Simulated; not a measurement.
# Electron–phonon scattering in CuSiW in the AlB2 type, part 2 of 4

The plan: relax CuSiW in the AlB2 type, check its phonons, and, if the lattice is stable, compute its Eliashberg function and ρ(T).

DFT PBEsol, scalar-relativistic, plane waves, PAW; PAW set soft_1.

So far. Step 4 (Relaxation): The largest force is now zero by symmetry and the largest stress component 0.019 GPa. Step 5 (Tight relaxation): The largest force is now zero by symmetry and the largest stress component 0.0079 GPa, small enough for phonons. The relaxed cell has a = 4.103, c = 2.674 Å (conventional setting).

The structure was built from a prototype and need not be the compound's stable phase.

## Step 6: Phonons: q 2×2×2, k 4×4×6

Couplings are defined for a stable lattice alone, so phonons come first.

input.yaml reads:

```yaml
crystal:
  lattice:
    - [4.1033319662, 0.0, 0.0]
    - [-2.0516659831, 3.5535897229, 0.0]
    - [0.0, 0.0, 2.6735831561]
  atoms:
    - { symbol: W, position: [0.0, 0.0, 0.0] }
    - { symbol: Si, position: [0.3333333333, 0.6666666667, 0.5] }
    - { symbol: Cu, position: [0.6666666667, 0.3333333333, 0.5] }
kpoints:
  mp_grid: { grid: [4, 4, 6] }
hamiltonian:
  xc: pbesol
  pseudopotentials: { kind: paw, paw: { folder: soft_1 }, xc_functional: pbe }
scf:
  occupations: { method: methfessel_paxton, width: 0.2 }
output:
  eigenvalues: true
phonons:
  method: dfpt
  qmesh: [2, 2, 2]
  temperatures: { t_max: 1000, t_step: 50 }
  qpath:
    path:
      - [[0.0, 0.0, 0.0], [0.5, 0.0, 0.0], [0.33333333, 0.33333333, 0.0], [0.0, 0.0, 0.0], [0.0, 0.0, 0.5], [0.5, 0.0, 0.5], [0.33333333, 0.33333333, 0.5], [0.0, 0.0, 0.5]]
      - [[0.5, 0.0, 0.5], [0.5, 0.0, 0.0]]
      - [[0.33333333, 0.33333333, 0.5], [0.33333333, 0.33333333, 0.0]]
    npoints: 10
```

Started as:

```bash
dft run input.yaml --threads 4 --pin off --max-ram 12288MiB --backend cpu --events-out ev --progress --plain --runs-dir out
```

Numbers of over 12 decimals in the logs are rounded to 6 here.

What it wrote:

```text
[...]
Crystal: 3 atoms, lattice volume = 38.985 Å³
Basis set: ecut = 420 eV, 765 PW (Γ), exchange–correlation on 60×60×36 points (8 copies of the dense FFT grid, shifted against one another)
Bands: 23, of which v1, the nominal top of the filled ones, is band 19 counted from 1 (18 counted from 0)
Symmetry: 12 space group operations
k-points: 16 of 96 (time reversal used)
[...]
SCF iter   1: F=—  HF=-17468.897797 eV  |F-HF|=—  |Δ(HF+E_count)|=         —  Δρ=1.63e-1  dr2=7.30e0  ethr=3.10e-3  ⟨swp⟩=5.1  Hψ=1474  notcnv=0
[...]
SCF iter  10: F=-17467.733672 eV  HF=-17467.733672 eV  |F-HF|=3.64e-12  |Δ(HF+E_count)|=  1.35e-10  S|Δr|=    0.00e0  Δρ=2.16e-7  dr2=4.47e-12  ethr=1.00e-12  ⟨swp⟩=4.3  Hψ=1789  notcnv=0
SCF 1 converged in 10 iterations: F = -17467.733672 eV  dr2 = 4.47e-12
[...]
phonons: the bands overlap, so this run is a metal and interpolates without the dipole-dipole term. If the crystal is really an insulator or semiconductor, its LO-TO splitting is missing
NSCF: frozen V_eff on 16 k-points
[...]
DFPT response loops at q = (0, 0, 0) (fractional): preconditioner auto → Kerker (q_TF=auto, 2.705 Å⁻¹) (partly filled bands, converged f_vac=0.000); β = 1.00, the filter's whole step (`scf.mixing.beta` (0.50) is not read by the response loops under this deck's `scf.mixing.preconditioner`; to damp them name `kerker` or `kerker_dos`, under which they read `scf.mixing.beta`, and type it under 1.00, their step now; both keys bind the ground state too); Broyden in place of MSR1
[...]
SCF converged after 10 iterations
Stability not checked: this state was not tested for a lower state beside it, because cold or Methfessel-Paxton smearing, or corrected tetrahedra, fill the levels in a way that the test cannot read (fill_not_monotonic; see scf.lower_state_search)
Free energy (F): -17467.733672 eV
[...]
Internal energy: -17467.734480 eV  (E = F + TS)
E sigma→0 (E₀):  -17467.733874 eV
Entropy (-TS):   0.000808 eV (0.269 meV/atom)
Fermi energy:    18.391821 eV
[...]
--- Band table (eV; the first three rows and the last of 16) ---
  k-point 0: bands = [... 15 lower, 14.9275, 14.9275, 18.7647, 20.7059, 20.7059, 20.7260, 20.7260, 24.6635]
  k-point 1: bands = [... 15 lower, 15.5631, 15.7479, 18.2752, 18.2752, 19.1227, 21.3501, 23.4482, 23.4482]
  k-point 2: bands = [... 15 lower, 16.5175, 16.5175, 17.0990, 17.0990, 20.1037, 21.3470, 21.9402, 21.9402]
  k-point 15: bands = [... 15 lower, 15.5852, 15.9049, 16.2306, 18.9535, 19.9365, 20.4182, 21.8812, 22.7673]
--- Phonons (Γ-DFPT): 6 representative perturbations + reference (Σ response iterations 18) ---
  ASR residual: 1.431e-4 → 0.000e0 eV/Å²; symmetrization residual: 2.539e-6 eV/Å²
  ASR residual per site (eV/Å²): 1.43e-4 9.98e-5 8.70e-5
  Γ frequencies (cm⁻¹): 0.00 0.00 0.00 140.55 163.36 207.88 207.88 351.62 351.62
--- Phonons (arbitrary-q DFPT): 4 irreducible q on the 2×2×2 mesh ---
  q = [0.0000, 0.0000, 0.0000] (star 1, of the zone-centre solve; hermiticity 4.63e-7, symmetrization 3.94e-13): -0.00 0.00 0.00 140.55 163.36 207.88 207.88 351.62 351.62
  q = [0.0000, 0.0000, -0.5000] (star 1, 6 solved perturbations in 132 linear systems a pass and spin channel, the states on 28 of 96 k-point pairs; hermiticity 1.71e-7, symmetrization 1.95e-13): 133.20 133.20 141.21 180.42 180.42 198.12 274.78 351.81 351.81
  q = [0.0000, -0.5000, 0.0000] (star 3, 9 solved perturbations on 28 of 96 k-point pairs; hermiticity 2.88e-7, symmetrization 6.97e-14): 59.93 85.48 126.97 139.01 166.77 182.90 211.56 347.16 360.79
[...]
sum rule: each row above includes the acoustic sum rule's correction from the zone centre's row sums; it moved no ω² by more than (0.98 cm⁻¹)²
  mesh force constants: q→R imaginary residual 1.84e-17; ASR residual 1.431e-4 → 0.000e0 eV/Å²; symmetrization residual 1.243e-14 eV/Å²
  interpolated dispersion: 93 rows × 9 modes
  density of states and harmonic sums: on the 18×18×24 q-mesh, interpolated from the force constants of a 2×2×2 supercell (no non-analytic term)
  largest difference from the sums on the solved wave vectors: F 1.54e-1 eV, S 2.13e-4 and C_V 5.89e-5 eV/K
  zero-point energy: 0.109147 eV/cell   skipped modes (ω ≤ 0): 39, of them read as no rigid motion or as one in doubt: 36 (6.752e-2 modes/cell left out, lowest -56.36 cm⁻¹)   left out of the sums: 7.54e-3 of the cell's modes: C_V's classical limit lies that fraction below 3 k_B per atom; for a crystal, a wire or a layer, F and S can be off by more, and a phonons.interpolated_qmesh denser along its periods is the remedy for the sampling
```

Wall time 16 s (4 threads of Intel Xeon Platinum 8375C at 2.90GHz (Ice Lake), shared host); peak memory 0.59 GiB.

This step gave:

- share of imaginary modes in the plain interpolation between solved wavevectors: 0.0073
- highest frequency, solved or plainly interpolated: 369.7 cm⁻¹

Solved on the 2×2×2 mesh alone; all other wavevectors are interpolated. The phonon branches at the labelled points (cm⁻¹):

```csv
point,branch 1,branch 2,branch 3,branch 4,branch 5,branch 6,branch 7,branch 8,branch 9
Γ,0,0,0,140,163,208,208,352,352
halfway,45,59,108,141,165,195,200,350,356
M,60,86,127,139,167,183,212,347,361
halfway,68,90,121,138,166,170,227,344,363
K,77,96,115,137,162,166,237,340,365
halfway,52,67,115,140,165,186,206,349,358
Γ,0,0,0,140,163,208,208,352,352
halfway,86,86,127,158,199,199,222,352,352
A,133,133,141,180,180,198,275,352,352
halfway,85,126,157,158,177,222,267,350,356
L,-56,117,157,168,173,226,260,350,360
halfway,-38,100,151,170,185,221,260,343,366
H,41,68,148,172,197,214,260,339,370
halfway,77,116,155,161,179,223,265,348,359
A,133,133,141,180,180,198,275,352,352
jump to L,-56,117,157,168,173,226,260,350,360
halfway,64,90,133,156,180,214,225,348,360
M,60,86,127,139,167,183,212,347,361
jump to H,41,68,148,172,197,214,260,339,370
halfway,50,89,132,159,175,212,235,340,367
K,77,96,115,137,162,166,237,340,365
```

The phonon branches as a text plot (rows in cm⁻¹):

```
    361 | ***************        **************** ***************
    343 |********************************************************
    325 |
    308 |
    290 |
    272 |                      ******        *****
    254 |                     *      ********     **      **
    237 |        ***                                *       *****
    219 |     ***   *        *     *************  ***********
    201 |*****       *********  ***       *     **    *   *  *
    183 |   ****     *     *  ********  ** *************** ** **
    166 |******************  *    **************  ***   *********
    148 |******      ********  *********************************
    130 |    ********        ********         ****   *  **   *  *
    112 |   *    *****      * *      ****    * *  **  **      ***
     95 |  *   *****  *    *       *       ** *     *****    ** *
     77 | * *** *****       **           **  *        *  ****  **
     59 |   ****    ****  **        *                * ***   **
     41 | **          *   *          *    * *       *     ***
     23 |**            **                  *
      6 |*              **
    -12 |                                *         *
    -30 |
    -48 |                             ***         *
         Γ    M   K      Γ       A    L   H     A|L     M|H     K
```

Lowest modes at the softest wavevector of the mesh. Modes at q = (0.000, 0.500, 0.500), with each element's share of the kinetic energy (negative means imaginary):

```csv
mode,frequency (cm⁻¹),W %,Si %,Cu %
1,-56.4,79,9,12
2,117.3,100,0,0
3,156.8,65,0,34
4,168.2,11,1,88
5,173.1,0,17,83
6,225.5,30,9,61
```

Displacements in mode 1 (-56.4 cm⁻¹), the largest set to 1, in the home cell:
```
W1  0.00 1.00 0.00
Si2 0.00 0.00 0.88
Cu3 0.00 0.00 0.67
```

Displacements in mode 3 (156.8 cm⁻¹), the largest set to 1, in the home cell:
```
W1  0.00 0.00 0.81
Si2 0.00 0.14 0.00
Cu3 0.00 1.00 0.00
```

Among the solved wavevectors the lowest mode, translations apart, is -56.4 cm⁻¹, imaginary.

## Step 7: Phonons by linear response: q 3×3×3, k 6×6×9

An imaginary mode on so few k-points may come from the sampling, so the phonons are repeated with another q and k mesh.

Changes to input.yaml since step 6:

```diff
@@ -10,3 +10,3 @@
 kpoints:
-  mp_grid: { grid: [4, 4, 6] }
+  mp_grid: { grid: [6, 6, 9] }
 hamiltonian:
@@ -20,3 +20,3 @@
   method: dfpt
-  qmesh: [2, 2, 2]
+  qmesh: [3, 3, 3]
   temperatures: { t_max: 1000, t_step: 50 }
```

What it wrote:

```text
[...]
Crystal: 3 atoms, lattice volume = 38.985 Å³
Basis set: ecut = 420 eV, 765 PW (Γ), exchange–correlation on 60×60×36 points (8 copies of the dense FFT grid, shifted against one another)
Bands: 23, of which v1, the nominal top of the filled ones, is band 19 counted from 1 (18 counted from 0)
Symmetry: 12 space group operations
k-points: 35 of 324 (time reversal used)
[...]
SCF iter   1: F=—  HF=-17468.899999 eV  |F-HF|=—  |Δ(HF+E_count)|=         —  Δρ=1.64e-1  dr2=7.31e0  ethr=3.10e-3  ⟨swp⟩=5.1  Hψ=3243  notcnv=0
[...]
SCF iter  10: F=-17467.740634 eV  HF=-17467.740634 eV  |F-HF|=3.64e-12  |Δ(HF+E_count)|=  3.64e-12  S|Δr|=    0.00e0  Δρ=2.05e-7  dr2=7.66e-12  ethr=1.00e-12  ⟨swp⟩=4.3  Hψ=3861  notcnv=0
SCF 1 converged in 10 iterations: F = -17467.740634 eV  dr2 = 7.66e-12
[...]
SCF converged after 10 iterations
[...]
Free energy (F): -17467.740634 eV
[...]
Internal energy: -17467.746521 eV  (E = F + TS)
E sigma→0 (E₀):  -17467.742106 eV
Entropy (-TS):   0.005887 eV (1.962 meV/atom)
Fermi energy:    18.336586 eV
[...]
--- Band table (eV; the first three rows and the last of 35) ---
  k-point 0: bands = [... 15 lower, 14.9228, 14.9228, 18.7695, 20.6970, 20.6970, 20.7209, 20.7209, 24.6658]
  k-point 1: bands = [... 15 lower, 15.3101, 15.3101, 18.9285, 18.9929, 18.9929, 22.5489, 22.5489, 22.6724]
  k-point 2: bands = [... 15 lower, 15.8651, 16.3092, 17.6719, 17.6719, 19.3887, 20.4342, 23.4565, 23.4565]
  k-point 34: bands = [... 15 lower, 15.6419, 16.0605, 16.4866, 18.9931, 19.8698, 20.4721, 20.9247, 22.4683]
[...]
ASR residual: 1.809e-4 → 0.000e0 eV/Å²; symmetrization residual: 3.180e-6 eV/Å²
  ASR residual per site (eV/Å²): 8.67e-5 8.96e-5 1.81e-4
  Γ frequencies (cm⁻¹): 0.00 0.00 0.00 141.00 153.02 207.08 207.08 362.14 362.14
--- Phonons (arbitrary-q DFPT): 6 irreducible q on the 3×3×3 mesh ---
[...]
interpolated dispersion: 93 rows × 9 modes
[...]
zero-point energy: 0.111963 eV/cell   skipped modes (ω ≤ 0): 3   left out of the sums: 4.29e-5 of the cell's modes: C_V's classical limit lies that fraction below 3 k_B per atom; for a crystal, a wire or a layer, F and S can be off by more, and a phonons.interpolated_qmesh denser along its periods is the remedy for the sampling
```

The job ended after 78 s (4 threads; peak memory 0.86 GiB; 4.9 min of CPU time).

This step gave:

| Item | Value |
| --- | --- |
| zero point energy | 0.1120 eV/cell |
| share of imaginary modes in the plain interpolation between solved wavevectors | 0 |
| highest frequency, solved or plainly interpolated | 366.6 cm⁻¹ |
| Debye temperature (second moment) | 412 K |

Solved on the 3×3×3 mesh alone; all other wavevectors are interpolated. Phonon branches along the path, in cm⁻¹:

```csv
point,branch 1,branch 2,branch 3,branch 4,branch 5,branch 6,branch 7,branch 8,branch 9
Γ,0,0,0,141,153,207,207,362,362
halfway,39,64,100,141,153,193,199,357,361
M,58,87,114,140,155,178,208,354,361
halfway,72,92,110,138,154,161,225,348,365
K,89,97,101,137,150,152,236,344,367
halfway,49,72,105,140,154,182,207,354,363
Γ,0,0,0,141,153,207,207,362,362
halfway,98,98,128,166,197,197,218,354,354
A,136,141,141,184,184,210,278,346,346
halfway,121,137,166,171,178,226,267,348,354
L,91,130,172,172,183,230,260,351,361
halfway,92,124,165,183,188,223,259,351,363
H,93,117,163,183,205,209,258,351,365
halfway,117,133,168,171,180,226,265,348,356
A,136,141,141,184,184,210,278,346,346
jump to L,91,130,172,172,183,230,260,351,361
halfway,96,100,145,161,175,204,228,353,361
M,58,87,114,140,155,178,208,354,361
jump to H,93,117,163,183,205,209,258,351,365
halfway,92,93,142,162,174,208,231,348,365
K,89,97,101,137,150,152,236,344,367
```

The phonon branches as a text plot (rows in cm⁻¹):

```
    359 |*********************      ***********   ***************
    344 |       *****         *********************       *******
    328 |
    313 |
    298 |
    283 |                       ***             **
    267 |                      *   ****     ****
    252 |                     *        *****      **      *
    237 |        **                  ***            *      ******
    221 |       *  **        *    ***   ** *****  ** **    **
    206 |*******     ********  ***        *     **  ** ****
    191 |  **         *     ******      ** **   **         ***
    176 |    ***     *     *     **************** *********** *
    160 |********  ******** **     *    ********   *** ***** ****
    145 |*******************    ****           ***   *****  * ***
    130 |        **          ************   *******          *
    115 |   *****   *       *       *    *** *     ** *****   **
     99 |       **** **    * *       ** *****      *****  *******
     84 |  * *** ****       *          *          *   * **   ****
     69 | * *   *   **    **                           *
     53 |  * ***     ***                                **
     38 | ***         **  *
     23 |**            **
      8 |*              **
         Γ    M   K      Γ       A    L   H     A|L     M|H     K
```

Lowest modes at the softest wavevector of the mesh. Modes at q = (0.333, 0.000, 0.000), with each element's share of the kinetic energy:

```csv
mode,frequency (cm⁻¹),W %,Si %,Cu %
1,49.1,76,3,20
2,77.2,83,6,12
3,111.9,90,0,10
4,140.4,11,1,88
5,154.3,6,93,0
6,185.3,20,19,61
```

Displacements in mode 1 (49.1 cm⁻¹), the largest set to 1, in the home cell (x, y, z of the real part, then of the imaginary part):
```
W1  -0.53  0.92  0.00 -0.22  0.38  0.00
Si2 -0.03  0.06  0.00 -0.30  0.52  0.00
Cu3  0.36 -0.62  0.00 -0.36  0.62  0.00
```

Displacements in mode 4 (140.4 cm⁻¹), the largest set to 1, in the home cell (x, y, z of the real part, then of the imaginary part):
```
W1   0.00  0.00  0.04  0.00  0.00  0.21
Si2  0.00  0.00 -0.13  0.00  0.00  0.09
Cu3  0.00  0.00  1.00  0.00  0.00  0.00
```

Among the solved wavevectors the lowest mode, translations apart, is 49.1 cm⁻¹, so these are real on this k mesh. This mesh lacks the wavevector at which the coarser one was unstable.

[end of part 2 of 4]

[Logs are printed without paths, hosts, clocks, repeated set-up lines and the standing remarks that a program may print on its own settings, such as how far it seeks lower states.]

[Hosts, paths, dates, database ids (printed as entryN), source tags and the programs' standing remarks are cut or masked in the printed files.]
